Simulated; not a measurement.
**Molecular dynamics of Al-Pd cuboctahedron of 55 atoms (core-shell)**

Wanted: a short trajectory of Al-Pd cuboctahedron of 55 atoms (core-shell) with its pair distributions.

Program: an electronic-structure code. Level of theory: Kohn-Sham DFT, PBE, PAW (set soft_2), plane waves. Results are calculated unless marked as measured.

Report form: the programs' logs are mostly left out.

**1. Starting point**

The cell holds 55 atoms: 44 Al and 11 Pd. Cell: a = 17.100 Å, b = 17.100 Å, c = 17.100 Å, α = 90.0°, β = 90.0°, γ = 90.0°. It derives from Al (fcc) and Pd. Truncated octahedron of 55 atoms at a = 4.05 Å, 9 Å of vacuum, the 11 innermost atoms Pd; not relaxed, displaced by a Gaussian of 0.02 Å. Regions: shell, 44 atoms (44 Al); core, 11 atoms (11 Pd). Vacuum lies along a, b and c.

Limits known from the start: The main run has no spin polarisation, so any moments at edges, vacancies or dangling bonds can't form in it.

**2. Single point at the start**

A single point comes first, to see the forces before anything moves.

input.yaml

```yaml
crystal:
  lattice:
    - [17.1, 0.0, 0.0]
    - [0.0, 17.1, 0.0]
    - [0.0, 0.0, 17.1]
  atoms:
    - { symbol: Al, position: [0.26509, 0.38176, 0.38137] }
    - { symbol: Al, position: [0.38116, 0.26512, 0.3822] }
    - { symbol: Al, position: [0.38133, 0.37907, 0.26278] }
    - { symbol: Al, position: [0.26127, 0.26363, 0.49902] }
    - { symbol: Al, position: [0.26453, 0.3822, 0.61885] }
    - { symbol: Al, position: [0.38025, 0.26468, 0.61893] }
    - { symbol: Pd, position: [0.38293, 0.37904, 0.49924] }
    - { symbol: Al, position: [0.3816, 0.37957, 0.73759] }
[... 43 atom lines left out ...]
    - { symbol: Al, position: [0.7345, 0.50317, 0.50045] }
    - { symbol: Al, position: [0.73604, 0.61714, 0.61821] }
    - { symbol: Al, position: [0.73721, 0.50053, 0.73558] }
    - { symbol: Al, position: [0.73649, 0.73685, 0.49883] }
kpoints:
  mp_grid: { grid: [1, 1, 1] }
hamiltonian:
  xc: pbe
scf:
  occupations: { method: fermi_dirac, width: 0.1 }
output:
  forces: true
```

The run is started by

```
dft run input.yaml --threads 4 --pin off --max-ram 8192MiB --backend cpu --events-out ev --progress --plain --runs-dir out
```

Wall time 27 s (4 threads of Arm Neoverse V2, shared host); peak memory 3.7 GiB.

Read from the output:

```yaml
free_energy: -100328.3762 eV
free_energy_per_atom: -1824.1523 eV/atom
scf_cycles: 10
r_m_s_force_component: 0.3949 eV/Å
longest_force: 1.575 eV/Å
fermi_energy: -1.9 eV
```

The r.m.s. force component of 0.39 eV/Å sets the starting point.

Neighbours are counted within 3.33 Å (Al-Al), 3.33 Å (Al-Pd), 3.33 Å (Pd-Pd).

Length of the force by element and coordination:

| element | coordination | atoms | mean length of the force (eV/Å) | spread | least | most |
| --- | --- | --- | --- | --- | --- | --- |
| Al | all | 44 | 0.682 | 0.265 | 0.216 | 1.57 |
| Al | 5 | 12 | 0.438 | 0.102 | 0.267 | 0.635 |
| Al | 7 | 24 | 0.698 | 0.149 | 0.216 | 0.873 |
| Al | 8 | 6 | 0.816 | 0.129 | 0.652 | 0.955 |
| Al | 12 | 2 | 1.55 | 0.0284 | 1.52 | 1.57 |
| Pd | all | 11 | 0.423 | 0.140 | 0.196 | 0.751 |

**3. Dynamics started at 300 K**

A Nosé–Hoover thermostat steers the temperature while disturbing the dynamics little. The time step is 2.0 fs.

input.yaml, as its differences from that of step 2:

```diff
@@ -15 +15,8 @@
   forces: true
+md:
+  timestep: 2.0
+  n_steps: 88
+  ensemble: nvt_nose_hoover
+  temperature: 300
+  initial_velocities: maxwell_boltzmann
+  seed: 7267
```

Run time: 23 min. Hardware: 4 threads; peak memory 4.1 GiB; 88 min of CPU time.

The program notes that it switched symmetry off.

Rows from the run:

| time (fs) | T (K) | potential (meV/atom) | conserved (meV/atom) |
| --- | --- | --- | --- |
| 0.0 | 300 | 0.0 | 0.00 |
| 12.0 | 328 | -3.6 | -0.01 |
| 24.0 | 432 | -16.9 | -0.03 |
| 36.0 | 515 | -28.6 | -0.05 |
| 46.0 | 522 | -31.3 | -0.06 |
| 58.0 | 461 | -26.9 | -0.05 |
| 70.0 | 403 | -22.9 | -0.03 |
| 82.0 | 424 | -28.5 | -0.05 |
| 94.0 | 482 | -38.9 | -0.07 |
| 106.0 | 495 | -43.5 | -0.07 |
| 118.0 | 468 | -43.0 | -0.06 |
| 130.0 | 433 | -41.3 | -0.06 |
| 140.0 | 399 | -39.1 | -0.06 |
| 152.0 | 373 | -38.1 | -0.05 |
| 164.0 | 393 | -42.9 | -0.05 |
| 176.0 | 427 | -49.7 | -0.07 |

Mean square displacement from the first frame to the last: Al 0.37 Å², Pd 0.058 Å².

The mean square displacement by time lag:

| time lag (fs) | Al (Å²) | Pd (Å²) |
| --- | --- | --- |
| 2.0 | 1.7e-4 | 3.2e-5 |
| 4.0 | 6.7e-4 | 1.3e-4 |
| 8.0 | 0.00266 | 5.0e-4 |
| 12.0 | 0.00597 | 0.00111 |
| 16.0 | 0.0105 | 0.00194 |
| 18.0 | 0.0133 | 0.00243 |
| 22.0 | 0.0196 | 0.00355 |
| 26.0 | 0.0270 | 0.00486 |
| 30.0 | 0.0352 | 0.00632 |
| 34.0 | 0.0441 | 0.00792 |
| 36.0 | 0.0488 | 0.00877 |
| 40.0 | 0.0586 | 0.0106 |
| 44.0 | 0.0685 | 0.0124 |
| 48.0 | 0.0786 | 0.0144 |
| 52.0 | 0.0886 | 0.0164 |
| 54.0 | 0.0935 | 0.0175 |
| 58.0 | 0.103 | 0.0196 |
| 62.0 | 0.112 | 0.0218 |
| 66.0 | 0.121 | 0.0240 |
| 70.0 | 0.129 | 0.0263 |
| 72.0 | 0.133 | 0.0274 |
| 76.0 | 0.141 | 0.0297 |
| 80.0 | 0.148 | 0.0320 |
| 84.0 | 0.155 | 0.0343 |
| 88.0 | 0.161 | 0.0366 |

Over the second half of 176 fs the temperature averages 434 K, falling from about 485 to 400 K (means over the first and last quarter of that half). The conserved energy stays within 0.071 meV/atom, peak to peak. From first frame to last Al has the largest mean square displacement, 0.37 Å² at the end; the farthest move is 1.61 Å. The mean temperature of 434 K lies well off the 300 K of the input, so the thermostat hasn't yet brought the run to equilibrium. The count of bonds goes from 216 in the first frame to 218 in the last, by one set of cutoffs: 7 pairs passed out of them and 9 came within. The run spans 0.18 ps, too short for its means to be equilibrium values.

**4. Distances and neighbours late in the run**

The g(r) is a mean over the second half; what follows it is taken at the last frame.

Bonds before and after, by the cutoffs listed below:

| pair | bonds before | bonds after | mean before (Å) | mean after (Å) | spread before (Å) | spread after (Å) |
| --- | --- | --- | --- | --- | --- | --- |
| Al-Al | 111 | 114 | 2.862 | 2.866 | 0.031 | 0.209 |
| Al-Pd | 78 | 77 | 2.865 | 2.760 | 0.029 | 0.224 |
| Pd-Pd | 27 | 27 | 2.860 | 2.878 | 0.025 | 0.105 |

Mean of 16 frames; normalised to the volume that the atoms fill. g(r), total and by pair (bins of 0.1 Å):

| r (Å) | total | Al-Al | Al-Pd | Pd-Pd |
| --- | --- | --- | --- | --- |
| 2.25 | 0.00 | 0.00 | 0.00 | 0.00 |
| 2.35 | 0.13 | 0.00 | 0.41 | 0.00 |
| 2.45 | 0.45 | 0.08 | 1.24 | 0.00 |
| 2.55 | 1.84 | 1.24 | 3.27 | 0.00 |
| 2.65 | 3.66 | 2.70 | 4.68 | 11.00 |
| 2.75 | 3.76 | 3.19 | 3.34 | 16.10 |
| 2.85 | 3.21 | 2.89 | 2.54 | 13.80 |
| 2.95 | 1.69 | 1.24 | 1.85 | 7.60 |
| 3.05 | 0.97 | 0.90 | 1.01 | 1.90 |
| 3.15 | 0.52 | 0.54 | 0.49 | 0.47 |
| 3.25 | 0.26 | 0.28 | 0.24 | 0.00 |
| 3.35 | 0.27 | 0.32 | 0.22 | 0.00 |
| 3.45 | 0.28 | 0.31 | 0.25 | 0.00 |
| 3.55 | 0.32 | 0.36 | 0.28 | 0.00 |
| 3.65 | 0.29 | 0.28 | 0.36 | 0.00 |
| 3.75 | 0.22 | 0.17 | 0.27 | 0.66 |
| 3.85 | 0.38 | 0.22 | 0.55 | 1.63 |
| 3.95 | 0.48 | 0.30 | 0.58 | 2.67 |
| 4.05 | 0.35 | 0.27 | 0.39 | 1.30 |
| 4.15 | 0.33 | 0.23 | 0.45 | 1.08 |
| 4.25 | 0.29 | 0.30 | 0.29 | 0.21 |
| 4.35 | 0.39 | 0.32 | 0.57 | 0.00 |
| 4.45 | 0.65 | 0.56 | 0.82 | 0.74 |
| 4.55 | 0.85 | 0.63 | 1.33 | 0.62 |
| 4.65 | 0.93 | 0.61 | 1.56 | 0.90 |
| 4.75 | 1.10 | 0.72 | 1.65 | 2.82 |
| 4.85 | 1.04 | 0.64 | 1.70 | 2.20 |
| 4.95 | 0.85 | 0.59 | 1.33 | 1.21 |
| 5.05 | 0.57 | 0.39 | 0.86 | 1.05 |
| 5.15 | 0.54 | 0.53 | 0.55 | 0.56 |
| 5.25 | 0.43 | 0.41 | 0.52 | 0.10 |
| 5.35 | 0.41 | 0.32 | 0.60 | 0.35 |
| 5.45 | 0.58 | 0.39 | 0.98 | 0.43 |
| 5.55 | 0.43 | 0.36 | 0.59 | 0.21 |
| 5.65 | 0.46 | 0.39 | 0.61 | 0.26 |
| 5.75 | 0.32 | 0.26 | 0.44 | 0.42 |
| 5.85 | 0.27 | 0.25 | 0.31 | 0.19 |
| 5.95 | 0.33 | 0.28 | 0.46 | 0.03 |
| 6.05 | 0.40 | 0.33 | 0.59 | 0.00 |
| 6.15 | 0.34 | 0.28 | 0.52 | 0.00 |
| 6.25 | 0.34 | 0.28 | 0.51 | 0.00 |
| 6.35 | 0.39 | 0.30 | 0.60 | 0.00 |
| 6.45 | 0.27 | 0.22 | 0.42 | 0.00 |
| 6.55 | 0.28 | 0.27 | 0.33 | 0.00 |

Neighbours by pair of elements; one cutoff, the widest of the pairs' first minima of g(r), serves all pairs of this metal:

| pair A-B | cutoff (Å) | bonds | mean length (Å) | spread (Å) | shortest (Å) | B about A | A about B |
| --- | --- | --- | --- | --- | --- | --- | --- |
| Al-Al | 3.38 | 114 | 2.87 | 0.209 | 2.53 | 5.18 | 5.18 |
| Al-Pd | 3.38 | 77 | 2.76 | 0.224 | 2.35 | 1.75 | 7 |
| Pd-Pd | 3.38 | 27 | 2.88 | 0.105 | 2.69 | 4.91 | 4.91 |

How many atoms have how many bonded neighbours:

| element | mean | 4 | 5 | 6 | 7 | 8 | 9 | 11 | 12 | 13 |
| --- | --- | --- | --- | --- | --- | --- | --- | --- | --- | --- |
| Al | 6.93 | 2 | 7 | 6 | 16 | 9 | 2 | 1 | 0 | 1 |
| Pd | 11.9 | 0 | 0 | 0 | 0 | 0 | 0 | 1 | 10 | 0 |

Bond length by coordination (bonds to H left out):

| element | coordination | atoms | mean bond length (Å) |
| --- | --- | --- | --- |
| Al | 4 | 2 | 2.84 |
| Al | 5 | 7 | 2.82 |
| Al | 6 | 6 | 2.83 |
| Al | 7 | 16 | 2.82 |
| Al | 8 | 9 | 2.87 |
| Al | 9 | 2 | 2.82 |
| Al | 11 | 1 | 2.85 |
| Al | 13 | 1 | 2.92 |
| Pd | 11 | 1 | 2.77 |
| Pd | 12 | 10 | 2.81 |

First main peaks of g(r), for some of the pairs, lie near 2.78 Å (Al-Al), 2.68 Å (Al-Pd) and 2.81 Å (Pd-Pd). By these cutoffs 36 % of Al atoms have 7 and 91 % of Pd atoms have 12 bonded neighbours.

**5. Single point at the last frame**

The last frame is solved again with fuller output, to read the electronic structure of a thermally displaced geometry.

input.yaml

```yaml
crystal:
  lattice:
    - [17.1, 0.0, 0.0]
    - [0.0, 17.1, 0.0]
    - [0.0, 0.0, 17.1]
  atoms:
    - { symbol: Al, position: [0.27109, 0.39625, 0.39342] }
    - { symbol: Al, position: [0.39329, 0.28617, 0.37842] }
    - { symbol: Al, position: [0.35303, 0.40488, 0.24925] }
    - { symbol: Al, position: [0.28156, 0.25975, 0.49028] }
    [... 45 atom lines left out ...]
    - { symbol: Al, position: [0.70022, 0.51144, 0.23785] }
    - { symbol: Al, position: [0.73442, 0.58496, 0.37125] }
    - { symbol: Al, position: [0.75143, 0.48625, 0.49856] }
    - { symbol: Al, position: [0.69993, 0.62562, 0.62821] }
    - { symbol: Al, position: [0.75807, 0.49576, 0.70511] }
    - { symbol: Al, position: [0.74053, 0.70026, 0.48868] }
kpoints:
  mp_grid: { grid: [1, 1, 1] }
hamiltonian:
  xc: pbe
scf:
  occupations: { method: fermi_dirac, width: 0.1 }
output:
  forces: true
  populations: true
  dos:
    method: { smearing: { sigma: 0.15 } }
    de: 0.1
    projected:
      site_lists:
        Al: [Al]
        Pd: [Pd]
        shell: [0, 1, 2, 3, 4, 5, 7, 8, 9, 11, 12, 13, 16, 17, 18, 19, 20, 21, 23, 24, 25, 27, 29, 30, 31, 34, 37, 38, 39, 40, 41, 42, 43, 44, 45, 46, 47, 48, 49, 50, 51, 52, 53, 54]
        core: [6, 10, 14, 15, 22, 26, 28, 32, 33, 35, 36]
  eigenvalues: true
  write_density: true
  write_potential: true
  volumetric_format: npy
```

It took 45 s on 4 threads; peak memory 3.8 GiB.

The program notes that the exchange-correlation potential is rough where the density is thin.

The run gave:

- free energy: -100331.1111 eV
- free energy per atom: -1824.2020 eV/atom
- SCF cycles: 10
- r.m.s. force component: 0.3478 eV/Å
- longest force: 1.247 eV/Å
- Fermi energy: -1.786 eV
- levels partly filled by over 2 per cent: 7
- spilling of the projection: 0.01372

Neighbours are counted within 3.38 Å (Al-Al), 3.38 Å (Al-Pd), 3.38 Å (Pd-Pd), the cutoffs taken from the dynamics.

Length of the force by element and coordination:

| element | coordination | atoms | mean length of the force (eV/Å) | spread | least | most |
| --- | --- | --- | --- | --- | --- | --- |
| Al | all | 44 | 0.537 | 0.174 | 0.226 | 0.952 |
| Al | 4 | 2 | 0.588 | 0.0263 | 0.561 | 0.614 |
| Al | 5 | 7 | 0.520 | 0.164 | 0.286 | 0.765 |
| Al | 6 | 6 | 0.552 | 0.207 | 0.286 | 0.952 |
| Al | 7 | 16 | 0.461 | 0.161 | 0.226 | 0.791 |
| Al | 8 | 9 | 0.624 | 0.082 | 0.435 | 0.711 |
| Al | 9 | 2 | 0.555 | 0.291 | 0.263 | 0.846 |
| Al | 11 | 1 | 0.813 | 0 | 0.813 | 0.813 |
| Al | 13 | 1 | 0.566 | 0 | 0.566 | 0.566 |
| Pd | all | 11 | 0.666 | 0.312 | 0.300 | 1.25 |
| Pd | 11 | 1 | 0.362 | 0 | 0.362 | 0.362 |
| Pd | 12 | 10 | 0.696 | 0.312 | 0.300 | 1.25 |

By region:

| region | atoms | mean length of the force (eV/Å) |
| --- | --- | --- |
| shell | 44 | 0.537 |
| core | 11 | 0.666 |

States in the cell by windows of 1 eV, zero at the Fermi level; the larger projections on atomic orbitals stand beside the total:

| from (eV) | to (eV) | total | shell | Al p | core | Pd d | Al s |
| --- | --- | --- | --- | --- | --- | --- | --- |
| -18 | -10 | 0.0 | 0.0 | 0.0 | 0.0 | 0.0 | 0.0 |
| -10 | -9 | 0.5 | 0.4 | 0.1 | 0.0 | 0.0 | 0.3 |
| -9 | -8 | 7.5 | 7.2 | 2.6 | 0.2 | 0.0 | 4.7 |
| -8 | -7 | 9.7 | 9.2 | 4.2 | 0.4 | 0.3 | 5.0 |
| -7 | -6 | 14.8 | 12.7 | 6.2 | 2.0 | 1.9 | 6.5 |
| -6 | -5 | 21.2 | 13.5 | 6.9 | 7.5 | 7.4 | 6.6 |
| -5 | -4 | 35.4 | 12.4 | 6.9 | 22.5 | 22.3 | 5.5 |
| -4 | -3 | 37.2 | 9.6 | 6.3 | 27.1 | 27.1 | 3.3 |
| -3 | -2 | 39.0 | 14.4 | 10.2 | 23.9 | 23.9 | 4.2 |
| -2 | -1 | 42.3 | 25.2 | 17.9 | 16.0 | 15.9 | 7.3 |
| -1 | 0 | 35.3 | 29.3 | 22.2 | 4.5 | 4.4 | 7.2 |
| 0 | 1 | 25.7 | 22.6 | 18.9 | 1.8 | 1.8 | 3.7 |
| 1 | 2 | 24.4 | 21.5 | 17.5 | 1.3 | 1.2 | 3.9 |
| 2 | 3 | 30.8 | 26.5 | 21.6 | 1.0 | 1.0 | 4.9 |

The stored curve holds about 243 of the 330 electrons; the rest, give or take the few that broadening carries across the Fermi level, lie in deeper levels below its range.

The levels nearest the highest filled one (over half full), pooled over k-points and spins:

| level less the highest filled one (eV) | occupation |
| --- | --- |
| -0.346 | 1.94 |
| -0.234 | 1.83 |
| -0.204 | 1.78 |
| -0.148 | 1.65 |
| -0.0843 | 1.42 |
| 0 | 1.03 |
| 0.172 | 0.321 |
| 0.401 | 0.038 |
| 0.419 | 0.032 |
| 0.526 | 0.011 |
| 0.573 | 0.007 |
| 0.595 | 0.006 |

Valence density in the ac plane at fractional y = 0.496, with atoms of Al and Pd within 0.2 Å of it. It is the smooth field of the valence electrons, not physical close to the nuclei.

Ten steps, logarithmic in the rise over the least value, from '0' (0 e/Å³) to '9' (12 e/Å³), each cell a mean:
```
00000000000000000000000000000000000000000000
00000000000000000000000000000000000000000000
00000000000000000000000000000000000000000000
00000000000000000000000000000000000000000000
00000000000000000001111111000000000000000000
00000000001100000111111221111111111100000000
00000001111111111222111221111111111110000000
00000001111122246653221111111111111110000000
00000001111222479984211121112211111100000000
00000000112222357863211221111111111000000000
00000000112112222222355422211111111100000000
00000000111111111113799842111111111110000000
00000000011221111223689742211111111110000000
00000000011111246653233223565322221100000000
00000000001112379985211136999632211100000000
00000000111112257863211125887422211000000000
00000001111111122222211222232222211000000000
00000001111121111112111121112111111000000000
00000000111111111111111111111111111000000000
00000000000000000000000000001111110000000000
00000000000000000000000000000000000000000000
00000000000000000000000000000000000000000000
00000000000000000000000000000000000000000000
00000000000000000000000000000000000000000000
```
Columns run along a (17.1 Å), rows up along c (17.1 Å). Atoms in or near the plane, at fractional coordinates: Al at (0.23, 0.28), Pd at (0.39, 0.39), Al at (0.26, 0.52), Pd at (0.38, 0.63), Al at (0.23, 0.68), Al at (0.49, 0.27), Pd at (0.62, 0.38), Pd at (0.50, 0.50), Al at (0.49, 0.74), Al at (0.75, 0.50), Al at (0.76, 0.71).

Electrostatic potential energy in the ac plane at fractional y = 0.496, with atoms of Al and Pd within 0.2 Å of it. With pseudopotentials it is smooth inside the atoms' cores, unlike the true potential.

Ten even steps from '0' (-23 eV) to '9' (3 eV), each cell a mean:
```
99999999999999999999999999999999999999999999
99999999999999999999999999999999999999999999
99999999999999999999999999999999999999999999
99999999999999999999999999999999999999999999
99999999999999999998767899999999999999999999
99999999988899999984232378999987655789999999
99999998633468998874242268889873242278999999
99999986235227752236555787677874232379999999
99999997522257500003899862223688666899999999
99999999876677620026899852322689989999999999
99999999862223688888644576556887556799999999
99999999842441589995000048999862232379999999
99999999975335889986100158999873232489999999
99999999999888852236766886334787667899999999
99999999999998600002899970000278888999999999
99999999876788731025788873000478888999999999
99999997422247888886322368777776789999999999
99999997324237888885155158986322268999999999
99999998754578999987433479986233258999999999
99999999999999999999988999998655689999999999
99999999999999999999999999999999999999999999
99999999999999999999999999999999999999999999
99999999999999999999999999999999999999999999
99999999999999999999999999999999999999999999
```
Columns run along a (17.1 Å; values clipped at the 3rd and 97th percentile), rows up along c (17.1 Å). Atoms in or near the plane, at fractional coordinates: Al at (0.23, 0.28), Pd at (0.39, 0.39), Al at (0.26, 0.52), Pd at (0.38, 0.63), Al at (0.23, 0.68), Al at (0.49, 0.27), Pd at (0.62, 0.38), Pd at (0.50, 0.50), Al at (0.49, 0.74), Al at (0.75, 0.50), Al at (0.76, 0.71).

Within 0.4 eV of the Fermi level the largest share is Al p (72 % of the projected weight).

Local excerpt of 17 atoms (numbers count through the whole input) about Al53, which has 8 bonded neighbours where the commonest count for Al is 7; x, y, z are measured from there.

| atom | x | y | z | distance (Å) | bonds | Fx | Fy | Fz (eV/Å) |
| --- | --- | --- | --- | --- | --- | --- | --- | --- |
| Al53 | 0.00 | 0.00 | 0.00 | 0.00 | 8 | -0.36 | 0.02 | -0.53 |
| Al41 | -1.70 | -0.59 | 2.00 | 2.70 | 7 | 0.41 | -0.46 | -0.08 |
| Al54 | 0.99 | -2.22 | 1.31 | 2.77 | 5 | -0.39 | 0.10 | -0.17 |
| Al55 | 0.69 | 1.28 | -2.39 | 2.79 | 4 | -0.37 | -0.41 | 0.10 |
| Al45 | -2.08 | 2.00 | -0.46 | 2.92 | 6 | 0.38 | -0.09 | -0.87 |
| Al38 | -1.60 | -2.51 | -0.25 | 2.99 | 13 | 0.45 | 0.35 | -0.03 |
| Pd37 | -3.07 | -0.41 | -0.27 | 3.11 | 12 | -0.09 | 0.11 | 0.50 |
| Al39 | -1.87 | -0.36 | -2.47 | 3.12 | 11 | 0.64 | 0.13 | 0.48 |
| Al52 | 0.88 | -2.38 | -2.22 | 3.37 | 8 | -0.27 | 0.44 | 0.48 |
| Al46 | -3.09 | 1.56 | 1.82 | 3.91 | 5 | -0.53 | 0.07 | 0.55 |
| Al51 | 0.59 | -0.70 | -4.39 | 4.49 | 8 | 0.34 | 0.52 | 0.30 |
| Al49 | 0.90 | -4.44 | -0.33 | 4.54 | 7 | -0.11 | 0.38 | 0.30 |
| Al31 | -0.95 | -3.87 | 2.31 | 4.60 | 8 | -0.37 | 0.21 | -0.49 |
| Pd36 | -3.48 | -2.25 | -2.18 | 4.69 | 12 | 0.46 | -0.36 | 0.09 |
| Pd29 | -1.21 | -3.93 | -2.28 | 4.70 | 12 | -0.30 | -0.10 | 0.29 |
| Al40 | -3.65 | -2.39 | 1.91 | 4.76 | 9 | -0.01 | 0.10 | -0.24 |
| Al43 | -1.32 | 1.84 | -4.24 | 4.80 | 7 | 0.03 | -0.01 | 0.26 |

The column of bonds counts only the pairs Al-Al within 3.38 Å, Al-Pd within 3.38 Å, Pd-Pd within 3.38 Å; other neighbours, such as metal atoms beside each other in a compound, aren't counted, and periodic images can show an atom twice.

**6. What came out**

| Property | Result |
| --- | --- |
| mean temperature, second half | 434.3 K |
| temperature swing, second half | 42.92 K |
| slope of the conserved energy against time, by least squares | -0.2268 meV/atom/ps |
| free energy per atom | -1824.2020 eV/atom |
| r.m.s. force component | 0.3478 eV/Å |
| wall time of the 3 DFT runs | 24 min |

**Reading.** Over the second half of 176 fs the temperature averages 434 K, falling from about 485 to 400 K (means over the first and last quarter of that half). The conserved energy stays within 0.071 meV/atom, peak to peak. The mean temperature of 434 K lies well off the 300 K of the input, so the thermostat hasn't yet brought the run to equilibrium. The count of bonds goes from 216 in the first frame to 218 in the last, by one set of cutoffs: 7 pairs passed out of them and 9 came within. The run spans 0.18 ps, too short for its means to be equilibrium values. With the cutoffs above, 36 % of Al atoms have 7 and 91 % of Pd atoms have 12 bonded neighbours. Levels near the Fermi energy are neither full nor empty under the smearing, so no gap is quoted.

[Logs are printed without paths, hosts, clocks, repeated set-up lines and the standing remarks that a program may print on its own settings, such as how far it seeks lower states.]

[Hosts, paths, dates, database ids (printed as entryN), source tags and the programs' standing remarks are cut or masked in the printed files.]
